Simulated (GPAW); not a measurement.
## Ti2CO2 MXene monolayer: work function by functional and basis

How far do functional and basis move the work function of Ti2CO2 MXene monolayer?

Calculated with GPAW 26.7.0; GPAW, PAW setups; layer in a repeated cell with vacuum, relaxation of atoms and in-plane cell, in the first sound run; inputs show where later runs differ.

### 1. The structure

The cell holds 5 atoms: 2 O, 2 Ti and 1 C. Cell: a = 3.100 Å, b = 3.100 Å, c = 20.643 Å, α = 90.0°, β = 90.0°, γ = 120.0°. Vacuum lies along c.

Coordinates:

```cif
data_structure
_symmetry_space_group_name_H-M 'P 1'
_symmetry_Int_Tables_number 1
_cell_length_a 3.1002
_cell_length_b 3.1002
_cell_length_c 20.6431
_cell_angle_alpha 90.000
_cell_angle_beta 90.000
_cell_angle_gamma 120.000
_cell_volume 171.83
loop_
_atom_site_label
_atom_site_type_symbol
_atom_site_fract_x
_atom_site_fract_y
_atom_site_fract_z
_atom_site_occupancy
O1 O 0.33333 0.66667 0.38754 1
Ti2 Ti 0.66667 0.33333 0.44074 1
C3 C 0.00000 0.00000 0.50000 1
Ti4 Ti 0.33333 0.66667 0.55926 1
O5 O 0.66667 0.33333 0.61246 1
```

### 2. Relaxing the atoms

Forces are removed first; all later runs use this geometry.

run.py reads:

```python
import json
import numpy as np
from ase import Atoms
from ase.filters import FrechetCellFilter
from ase.optimize import BFGS
from gpaw import GPAW, PW

slab = Atoms(
    ['O', 'Ti', 'C', 'Ti', 'O'],
    positions=[
        [-0.00000, 1.78992, 8.00000],
        [1.55012, 0.89496, 9.09826],
        [0.00000, 0.00000, 10.32153],
        [-0.00000, 1.78992, 11.54480],
        [1.55012, 0.89496, 12.64306]],
    cell=[[3.10024, 0.0, 0.0], [-1.55012, 2.68489, 0.0], [0.0, 0.0, 20.6431]],
    pbc=[True, True, True])

slab.calc = GPAW(mode=PW(600), xc='PBE', kpts={'size': (12, 12, 1), 'gamma': True},
                 occupations={'name': 'fermi-dirac', 'width': 0.05}, nbands='160%',
                 convergence={'density': 1e-05}, maxiter=200,
                 symmetry={'tolerance': 1e-3}, txt='slab.txt')
result = {}
# The in-plane cell is free; stress needs a cell that repeats along all three vectors
path = []
opt = BFGS(FrechetCellFilter(slab, mask=[1, 1, 0, 0, 0, 1]), maxstep=0.2)
opt.attach(lambda: path.append((slab.get_potential_energy(), slab.positions.tolist(), slab.get_forces().tolist())))
result['relaxed'] = bool(opt.run(fmax=0.02, steps=45))
result['path'] = path
result['cell'] = slab.cell.tolist()
print('in-plane lattice', slab.cell.cellpar().round(4)[[0, 1, 5]])
energy = slab.get_potential_energy()
fermi = slab.calc.get_fermi_level()
v = slab.calc.get_electrostatic_potential().mean((0, 1)) - fermi
n = slab.calc.get_pseudo_density().mean((0, 1))
L = slab.cell[2, 2]
z = np.arange(len(v)) * L / len(v)
low, high = slab.positions[:, 2].min(), slab.positions[:, 2].max()
below, above = np.interp([low - 5.8, high + 5.8], z, v)
slopes = [np.interp(x, z, np.gradient(v, z)) for x in (low - 5.8, high + 5.8)]
eps = np.array([[slab.calc.get_eigenvalues(k, s) for k in range(len(slab.calc.get_ibz_k_points()))]
                for s in range(slab.calc.get_number_of_spins())]) - fermi
top, bottom = eps[eps < 0].max(), eps[eps > 0].min()
dipole = slab.get_dipole_moment()[2]
print(f'energy {energy:.4f} eV, Fermi level {fermi:.4f} eV, dipole {dipole:.5f} e A')
print(f'potential 5.8 A off the faces, from the Fermi level: lower {below:.4f} eV, upper {above:.4f} eV')
print(f'slope of the potential there: lower {slopes[0]:.5f}, upper {slopes[1]:.5f} eV/A')
print(f'nearest levels on the mesh: {top:.4f} and {bottom:.4f} eV')
print('magnetic moment', round(slab.get_magnetic_moment(), 3))
result.update(energy=energy, fermi=fermi, dipole=dipole, below=below, above=above, slopes=slopes, edges=[top, bottom],
              z=z.tolist(), v=v.tolist(), n=n.tolist(), positions=slab.positions.tolist(),
              forces=slab.get_forces(apply_constraint=False).tolist(), moments=slab.get_magnetic_moments().tolist())
json.dump(result, open('result.json', 'w'))
```

Started as:

```console
OMP_NUM_THREADS=1 OPENBLAS_NUM_THREADS=1 python run.py
```

Output:

```text
Step          Energy          fmax
BFGS:    0      -42.200836        3.658260
BFGS:    1      -42.694411        1.828031
BFGS:    2      -42.922128        0.641105
BFGS:    3      -42.935113        0.562291
BFGS:    4      -42.953085        0.227929
BFGS:    5      -42.950418        0.115756
BFGS:    6      -42.949072        0.104063
BFGS:    7      -42.947708        0.113892
BFGS:    8      -42.944704        0.081461
BFGS:    9      -42.944150        0.030067
BFGS:   10      -42.944542        0.006291
in-plane lattice [  3.0112   3.0112 120.    ]
energy -42.9439 eV, Fermi level -1.1648 eV, dipole -0.00056 e A
potential 5.8 A off the faces, from the Fermi level: lower 5.7431 eV, upper 5.7459 eV
slope of the potential there: lower -0.00093, upper -0.00032 eV/A
nearest levels on the mesh: -0.1073 and 0.1685 eV
magnetic moment 0.0
```

The job ended after 8.6 min (1 thread of Intel Xeon Platinum 8488C (Sapphire Rapids), shared host; peak memory 0.46 GiB).

This run has no spin polarisation, although Ti can carry a moment.

This step gave:

```yaml
dipole_along_the_normal: -5.55e-4 e·Å
levels_nearest_the_fermi_level_on_the_mesh: -0.1073, 0.1685 eV from the Fermi level
```

Table of electrostatic potential energy of an electron (without an applied field's), less the Fermi level, planar mean by z:

| z (Å) | electrostatic potential energy of an electron (without an applied field's), less the Fermi level, planar mean (eV) |
| --- | --- |
| 0.0 | 5.74 |
| 0.5 | 5.74 |
| 1.0 | 5.74 |
| 1.5 | 5.74 |
| 2.0 | 5.74 |
| 2.5 | 5.74 |
| 3.0 | 5.74 |
| 3.5 | 5.74 |
| 4.0 | 5.74 |
| 4.5 | 5.74 |
| 5.0 | 5.74 |
| 5.5 | 5.74 |
| 6.0 | 5.72 |
| 6.5 | 5.65 |
| 7.0 | 5.21 |
| 7.5 | 2.40 |
| 8.0 | -11.0 |
| 8.5 | -12.2 |
| 9.0 | -19.3 |
| 9.5 | -9.74 |
| 10.0 | -6.96 |
| 10.5 | -9.47 |
| 11.0 | -7.00 |
| 11.5 | -18.2 |
| 12.0 | -14.3 |
| 12.5 | -13.1 |
| 13.0 | 0.0592 |
| 13.5 | 4.87 |
| 14.0 | 5.60 |
| 14.5 | 5.72 |
| 15.0 | 5.74 |
| 15.5 | 5.75 |
| 16.0 | 5.75 |
| 16.5 | 5.75 |
| 17.0 | 5.75 |
| 17.5 | 5.75 |
| 18.0 | 5.75 |
| 18.5 | 5.75 |
| 19.0 | 5.75 |
| 19.5 | 5.75 |
| 20.0 | 5.75 |
| 20.5 | 5.74 |

The pseudo valence density, planar mean by z:

| z (Å) | pseudo valence density, planar mean (e/Å³) |
| --- | --- |
| 5 | 3.2e-5 |
| 6 | 0.00101 |
| 7 | 0.0403 |
| 8 | 0.916 |
| 9 | 1.55 |
| 10 | 0.509 |
| 11 | 0.551 |
| 12 | 1.14 |
| 13 | 0.438 |
| 14 | 0.0106 |
| 15 | 2.9e-4 |
| 16 | 9.7e-6 |

The relaxation lowered the energy of the cell by 0.743 eV (energies extrapolated to zero smearing; the optimiser's log prints free energies). The largest force left on a free atom is 0.0063 eV/Å.

### 3. The slab's potential

The work function is the vacuum plateau of the electrostatic potential less the Fermi level; a dipole layer lets the two faces have plateaus of their own.

This step: GPAW, PAW setups; slab in vacuum (GPAW 26.7.0).

The cell differs from the one that the last finished run ended in (c 20.643 → 20.465 Å).

run.py: that of step 2 with these lines changed.

```diff
@@ -3,4 +3,2 @@
 from ase import Atoms
-from ase.filters import FrechetCellFilter
-from ase.optimize import BFGS
 from gpaw import GPAW, PW
@@ -10,23 +8,16 @@
     positions=[
-        [-0.00000, 1.78992, 8.00000],
-        [1.55012, 0.89496, 9.09826],
-        [0.00000, 0.00000, 10.32153],
-        [-0.00000, 1.78992, 11.54480],
-        [1.55012, 0.89496, 12.64306]],
-    cell=[[3.10024, 0.0, 0.0], [-1.55012, 2.68489, 0.0], [0.0, 0.0, 20.6431]],
-    pbc=[True, True, True])
+        [-0.00000, 1.73851, 8.00000],
+        [1.50560, 0.86926, 8.92088],
+        [0.00000, -0.00000, 10.23245],
+        [-0.00000, 1.73851, 11.54403],
+        [1.50560, 0.86926, 12.46491]],
+    cell=[[3.0112, 0.0, 0.0], [-1.5056, 2.60778, 0.0], [0.0, 0.0, 20.4649]],
+    pbc=[True, True, False])
 
-slab.calc = GPAW(mode=PW(600), xc='PBE', kpts={'size': (12, 12, 1), 'gamma': True},
+slab.calc = GPAW(mode=PW(500), xc='PBE', kpts={'size': (12, 12, 1), 'gamma': True},
                  occupations={'name': 'fermi-dirac', 'width': 0.05}, nbands='160%',
                  convergence={'density': 1e-05}, maxiter=200,
+                 poissonsolver={'dipolelayer': 'xy'},
                  symmetry={'tolerance': 1e-3}, txt='slab.txt')
 result = {}
-# The in-plane cell is free; stress needs a cell that repeats along all three vectors
-path = []
-opt = BFGS(FrechetCellFilter(slab, mask=[1, 1, 0, 0, 0, 1]), maxstep=0.2)
-opt.attach(lambda: path.append((slab.get_potential_energy(), slab.positions.tolist(), slab.get_forces().tolist())))
-result['relaxed'] = bool(opt.run(fmax=0.02, steps=45))
-result['path'] = path
-result['cell'] = slab.cell.tolist()
-print('in-plane lattice', slab.cell.cellpar().round(4)[[0, 1, 5]])
 energy = slab.get_potential_energy()
```

Output:

```text
energy -42.2200 eV, Fermi level -1.1217 eV, dipole 0.00012 e A
potential 5.8 A off the faces, from the Fermi level: lower 5.7450 eV, upper 5.7422 eV
slope of the potential there: lower -0.00061, upper 0.00061 eV/A
nearest levels on the mesh: -0.1097 and 0.1709 eV
magnetic moment 0.0
```

Run time: 35 s. Hardware: 1 thread; peak memory 0.23 GiB.

This step gave:

- dipole along the normal: 1.25e-4 e·Å
- levels nearest the Fermi level on the mesh: -0.1097, 0.1709 eV from the Fermi level
- upper work function: 5.742 eV
- lower work function: 5.745 eV

The electrostatic potential energy of an electron (without an applied field's), less the Fermi level, planar mean by z:

z (Å), electrostatic potential energy of an electron (without an applied field's), less the Fermi level, planar mean (eV) and a bar from the least value:
```
        0        5.7 ##############################
        1        5.7 ##############################
        2        5.7 ##############################
        3        5.7 ##############################
        4        5.7 ##############################
        5        5.7 ##############################
        6        5.7 ##############################
        7        5.0 #############################
        8      -12.7 ########
        9      -19.0 
       10       -8.5 #############
       11       -8.5 #############
       12      -12.8 #######
       13        1.6 #########################
       14        5.6 ##############################
       15        5.7 ##############################
       16        5.7 ##############################
       17        5.7 ##############################
       18        5.7 ##############################
       19        5.7 ##############################
       20        5.7 ##############################
```

Pseudo valence density, planar mean against z:

| z (Å) | pseudo valence density, planar mean (e/Å³) |
| --- | --- |
| 0.00 | 0 |
| 0.57 | 0 |
| 1.14 | 0 |
| 1.71 | 0 |
| 2.27 | 0 |
| 2.65 | 0 |
| 3.22 | 0 |
| 3.79 | 2.0e-6 |
| 4.36 | 6.6e-6 |
| 4.93 | 3.7e-5 |
| 5.50 | 2.4e-4 |
| 6.06 | 0.00176 |
| 6.63 | 0.0137 |
| 7.20 | 0.118 |
| 7.58 | 0.468 |
| 8.15 | 0.992 |
| 8.72 | 1.40 |
| 9.29 | 0.945 |
| 9.85 | 0.500 |
| 10.42 | 0.529 |
| 10.99 | 0.622 |
| 11.56 | 1.59 |
| 12.13 | 0.963 |
| 12.70 | 0.757 |
| 13.07 | 0.240 |
| 13.64 | 0.0274 |
| 14.21 | 0.00337 |
| 14.78 | 4.5e-4 |
| 15.35 | 6.4e-5 |
| 15.92 | 1.1e-5 |
| 16.49 | 2.6e-6 |
| 17.05 | 0 |
| 17.62 | 0 |
| 18.00 | 0 |
| 18.57 | 0 |
| 19.14 | 0 |
| 19.71 | 0 |
| 20.28 | 0 |

Force by atom:

| atom | x (eV/Å) | y (eV/Å) | z (eV/Å) | size |
| --- | --- | --- | --- | --- |
| O1 | 0.0000 | 0.0000 | -0.0823 | 0.0823 |
| Ti2 | 0.0000 | 0.0000 | 0.0524 | 0.0524 |
| C3 | 0.0000 | 0.0000 | 0.0000 | 0.0000 |
| Ti4 | 0.0000 | 0.0000 | -0.0524 | 0.0524 |
| O5 | 0.0000 | 0.0000 | 0.0823 | 0.0823 |

The potential is flat to 6.1e-4 eV/Å where it is read, so the vacuum is wide enough.

### 4. Self-consistent run: xc = "LDA"

The same geometry under LDA, to see how far the functional moves the levels against the vacuum.

run.py: that of step 3 with these lines changed.

```diff
@@ -16,3 +16,3 @@
 
-slab.calc = GPAW(mode=PW(500), xc='PBE', kpts={'size': (12, 12, 1), 'gamma': True},
+slab.calc = GPAW(mode=PW(500), xc='LDA', kpts={'size': (12, 12, 1), 'gamma': True},
                  occupations={'name': 'fermi-dirac', 'width': 0.05}, nbands='160%',
```

Output:

```text
energy -46.4866 eV, Fermi level -1.4962 eV, dipole 0.00013 e A
potential 5.8 A off the faces, from the Fermi level: lower 6.1275 eV, upper 6.1247 eV
slope of the potential there: lower -0.00062, upper 0.00062 eV/A
nearest levels on the mesh: -0.0763 and 0.1409 eV
magnetic moment 0.0
```

Run time: 35 s. Hardware: 1 thread; peak memory 0.23 GiB.

This step gave:

| Quantity | Value |
| --- | --- |
| levels nearest the Fermi level on the mesh | -0.07629, 0.1409 eV from the Fermi level |
| upper work function | 6.125 eV |
| lower work function | 6.127 eV |

The electrostatic potential energy of an electron (without an applied field's), less the Fermi level, planar mean oscillates, so the rows of the table below give means over windows of 1.42 Å about each position, cut where the curve ends. Its maxima inside the range that stand out by 2 % of the span (Å: eV): 8.3: -11.4, 9.8: -5.35, 10.7: -5.35, 12.1: -11.4. Its minima: 8.1: -12.9, 8.9: -19.1, 10.2: -11.3, 11.6: -19.1, 12.4: -12.9.

The electrostatic potential energy of an electron (without an applied field's), less the Fermi level, planar mean by z; means over each step:

| z (Å) | electrostatic potential energy of an electron (without an applied field's), less the Fermi level, planar mean (eV) |
| --- | --- |
| 0.71 | 6.13 |
| 2.13 | 6.13 |
| 3.55 | 6.13 |
| 4.97 | 6.12 |
| 6.39 | 5.92 |
| 7.81 | -5.33 |
| 9.23 | -12.3 |
| 10.65 | -9.18 |
| 12.07 | -13.4 |
| 13.49 | 4.36 |
| 14.91 | 6.11 |
| 16.33 | 6.12 |
| 17.75 | 6.12 |
| 19.17 | 6.12 |

Table of pseudo valence density, planar mean by z:

z (Å), pseudo valence density, planar mean (e/Å³) and a bar:
```
     0.00       0.00 
     0.57       0.00 
     1.14       0.00 
     1.71       0.00 
     2.27       0.00 
     2.65       0.00 
     3.22       0.00 
     3.79       0.00 
     4.36       0.00 
     4.93       0.00 
     5.50       0.00 
     6.06       0.00 
     6.63       0.01 
     7.20       0.12 ##
     7.58       0.47 #########
     8.15       0.99 ###################
     8.72       1.40 ##########################
     9.29       0.95 ##################
     9.85       0.50 #########
    10.42       0.53 ##########
    10.99       0.62 ############
    11.56       1.59 ##############################
    12.13       0.96 ##################
    12.70       0.75 ##############
    13.07       0.24 #####
    13.64       0.03 #
    14.21       0.00 
    14.78       0.00 
    15.35       0.00 
    15.92       0.00 
    16.49       0.00 
    17.05       0.00 
    17.62       0.00 
    18.00       0.00 
    18.57       0.00 
    19.14       0.00 
    19.71       0.00 
    20.28       0.00
```

Force by atom:

| atom | x (eV/Å) | y (eV/Å) | z (eV/Å) | size |
| --- | --- | --- | --- | --- |
| O1 | 0.000 | 0.000 | 0.656 | 0.656 |
| Ti2 | 0.000 | 0.000 | -0.072 | 0.072 |
| C3 | 0.000 | 0.000 | 0.000 | 0.000 |
| Ti4 | 0.000 | 0.000 | 0.072 | 0.072 |
| O5 | 0.000 | 0.000 | -0.656 | 0.656 |

The upper face's work function is 6.125 eV, against 5.742 eV in the first plane-wave PBE run at this geometry.

### 5. Self-consistent run: xc = "vdW-DF2"

The same geometry under vdW-DF2, to see how far the functional moves the levels against the vacuum (the van der Waals functionals take revPBE setups).

run.py: that of step 4 with these lines changed.

```diff
@@ -16,3 +16,3 @@
 
-slab.calc = GPAW(mode=PW(500), xc='LDA', kpts={'size': (12, 12, 1), 'gamma': True},
+slab.calc = GPAW(mode=PW(500), xc='vdW-DF2', kpts={'size': (12, 12, 1), 'gamma': True},
                  occupations={'name': 'fermi-dirac', 'width': 0.05}, nbands='160%',
```

Output:

```text
energy -151.5607 eV, Fermi level -1.5393 eV, dipole 0.00012 e A
potential 5.8 A off the faces, from the Fermi level: lower 6.2994 eV, upper 6.2966 eV
slope of the potential there: lower -0.00063, upper 0.00063 eV/A
nearest levels on the mesh: -0.1573 and 0.2187 eV
magnetic moment 0.0
```

The job ended after 47 s (1 thread; peak memory 0.38 GiB).

This step gave:

```yaml
dipole_along_the_normal: 1.24e-4 e·Å
levels_nearest_the_fermi_level_on_the_mesh: -0.1573, 0.2187 eV from the Fermi level
upper_work_function: 6.297 eV
lower_work_function: 6.299 eV
```

The upper face's work function is 6.297 eV, against 5.742 eV in the first plane-wave PBE run at this geometry.

### 6. Self-consistent run: xc = "revPBE"

The same geometry under revPBE, to see how far the functional moves the levels against the vacuum.

run.py: that of step 5 with these lines changed.

```diff
@@ -16,3 +16,3 @@
 
-slab.calc = GPAW(mode=PW(500), xc='vdW-DF2', kpts={'size': (12, 12, 1), 'gamma': True},
+slab.calc = GPAW(mode=PW(500), xc='revPBE', kpts={'size': (12, 12, 1), 'gamma': True},
                  occupations={'name': 'fermi-dirac', 'width': 0.05}, nbands='160%',
```

Output:

```text
energy -40.5039 eV, Fermi level -0.9884 eV, dipole 0.00012 e A
potential 5.8 A off the faces, from the Fermi level: lower 5.5985 eV, upper 5.5957 eV
slope of the potential there: lower -0.00061, upper 0.00061 eV/A
nearest levels on the mesh: -0.1180 and 0.1787 eV
magnetic moment 0.0
```

Run time: 38 s. Hardware: 1 thread; peak memory 0.23 GiB.

This step gave:

```
dipole along the normal                    : 1.25e-4 e·Å
levels nearest the Fermi level on the mesh : -0.1180, 0.1787 eV from the Fermi level
upper work function                        : 5.596 eV
lower work function                        : 5.598 eV
```

The upper face's work function is 5.596 eV, against 5.742 eV in the first plane-wave PBE run at this geometry.

### 7. Self-consistent run: xc = "RPBE"

The same geometry under RPBE, to see how far the functional moves the levels against the vacuum.

run.py: that of step 6 with these lines changed.

```diff
@@ -16,3 +16,3 @@
 
-slab.calc = GPAW(mode=PW(500), xc='revPBE', kpts={'size': (12, 12, 1), 'gamma': True},
+slab.calc = GPAW(mode=PW(500), xc='RPBE', kpts={'size': (12, 12, 1), 'gamma': True},
                  occupations={'name': 'fermi-dirac', 'width': 0.05}, nbands='160%',
```

Output:

```text
energy -40.1948 eV, Fermi level -0.9695 eV, dipole 0.00012 e A
potential 5.8 A off the faces, from the Fermi level: lower 5.5869 eV, upper 5.5841 eV
slope of the potential there: lower -0.00061, upper 0.00061 eV/A
nearest levels on the mesh: -0.1215 and 0.1821 eV
magnetic moment 0.0
```

The job ended after 36 s (1 thread; peak memory 0.23 GiB).

This step gave:

| Item | Value |
| --- | --- |
| levels nearest the Fermi level on the mesh | -0.1215, 0.1821 eV from the Fermi level |
| upper work function | 5.584 eV |
| lower work function | 5.587 eV |

The electrostatic potential energy of an electron (without an applied field's), less the Fermi level, planar mean by z:

| z (Å) | electrostatic potential energy of an electron (without an applied field's), less the Fermi level, planar mean (eV) |
| --- | --- |
| 0.0 | 5.59 |
| 0.5 | 5.59 |
| 1.0 | 5.59 |
| 1.5 | 5.59 |
| 2.0 | 5.59 |
| 2.5 | 5.59 |
| 3.0 | 5.59 |
| 3.5 | 5.59 |
| 4.0 | 5.59 |
| 4.5 | 5.59 |
| 5.0 | 5.58 |
| 5.5 | 5.58 |
| 6.0 | 5.56 |
| 6.5 | 5.46 |
| 7.0 | 4.85 |
| 7.5 | 0.922 |
| 8.0 | -12.8 |
| 8.5 | -13.5 |
| 9.0 | -19.1 |
| 9.5 | -8.04 |
| 10.0 | -8.57 |
| 10.5 | -7.92 |
| 11.0 | -8.67 |
| 11.5 | -19.3 |
| 12.0 | -13.0 |
| 12.5 | -12.4 |
| 13.0 | 1.49 |
| 13.5 | 4.93 |
| 14.0 | 5.47 |
| 14.5 | 5.56 |
| 15.0 | 5.58 |
| 15.5 | 5.58 |
| 16.0 | 5.58 |
| 16.5 | 5.58 |
| 17.0 | 5.58 |
| 17.5 | 5.58 |
| 18.0 | 5.58 |
| 18.5 | 5.58 |
| 19.0 | 5.58 |
| 19.5 | 5.58 |
| 20.0 | 5.58 |

The upper face's work function is 5.584 eV, against 5.742 eV in the first plane-wave PBE run at this geometry.

### 8. OptPBE vdW: xc = "optPBE-vdW"

The same geometry under optPBE-vdW, to see how far the functional moves the levels against the vacuum (the van der Waals functionals take revPBE setups).

run.py: that of step 7 with these lines changed.

```diff
@@ -16,3 +16,3 @@
 
-slab.calc = GPAW(mode=PW(500), xc='RPBE', kpts={'size': (12, 12, 1), 'gamma': True},
+slab.calc = GPAW(mode=PW(500), xc='optPBE-vdW', kpts={'size': (12, 12, 1), 'gamma': True},
                  occupations={'name': 'fermi-dirac', 'width': 0.05}, nbands='160%',
```

Output:

```text
energy -63.4806 eV, Fermi level -1.3422 eV, dipole 0.00012 e A
potential 5.8 A off the faces, from the Fermi level: lower 6.0214 eV, upper 6.0186 eV
slope of the potential there: lower -0.00063, upper 0.00063 eV/A
nearest levels on the mesh: -0.1285 and 0.1896 eV
magnetic moment 0.0
```

It took 47 s on 1 thread; peak memory 0.38 GiB.

This step gave:

```yaml
dipole_along_the_normal: 1.24e-4 e·Å
levels_nearest_the_fermi_level_on_the_mesh: -0.1285, 0.1896 eV from the Fermi level
upper_work_function: 6.019 eV
lower_work_function: 6.021 eV
```

The electrostatic potential energy of an electron (without an applied field's), less the Fermi level, planar mean by z:

| z (Å) | electrostatic potential energy of an electron (without an applied field's), less the Fermi level, planar mean (eV) |
| --- | --- |
| 0 | 6.02 |
| 1 | 6.02 |
| 2 | 6.02 |
| 3 | 6.02 |
| 4 | 6.02 |
| 5 | 6.02 |
| 6 | 5.99 |
| 7 | 5.25 |
| 8 | -12.5 |
| 9 | -18.9 |
| 10 | -8.40 |
| 11 | -8.51 |
| 12 | -12.7 |
| 13 | 1.83 |
| 14 | 5.89 |
| 15 | 6.01 |
| 16 | 6.02 |
| 17 | 6.02 |
| 18 | 6.02 |
| 19 | 6.02 |
| 20 | 6.02 |

The upper face's work function is 6.019 eV, against 5.742 eV in the first plane-wave PBE run at this geometry.

[end of part 1 of 2]

[Logs are printed without paths, hosts, clocks, repeated set-up lines and the standing remarks that a program may print on its own settings, such as how far it seeks lower states.]

[Hosts, paths, dates, database ids (printed as entryN), source tags and the programs' standing remarks are cut or masked in the printed files.]
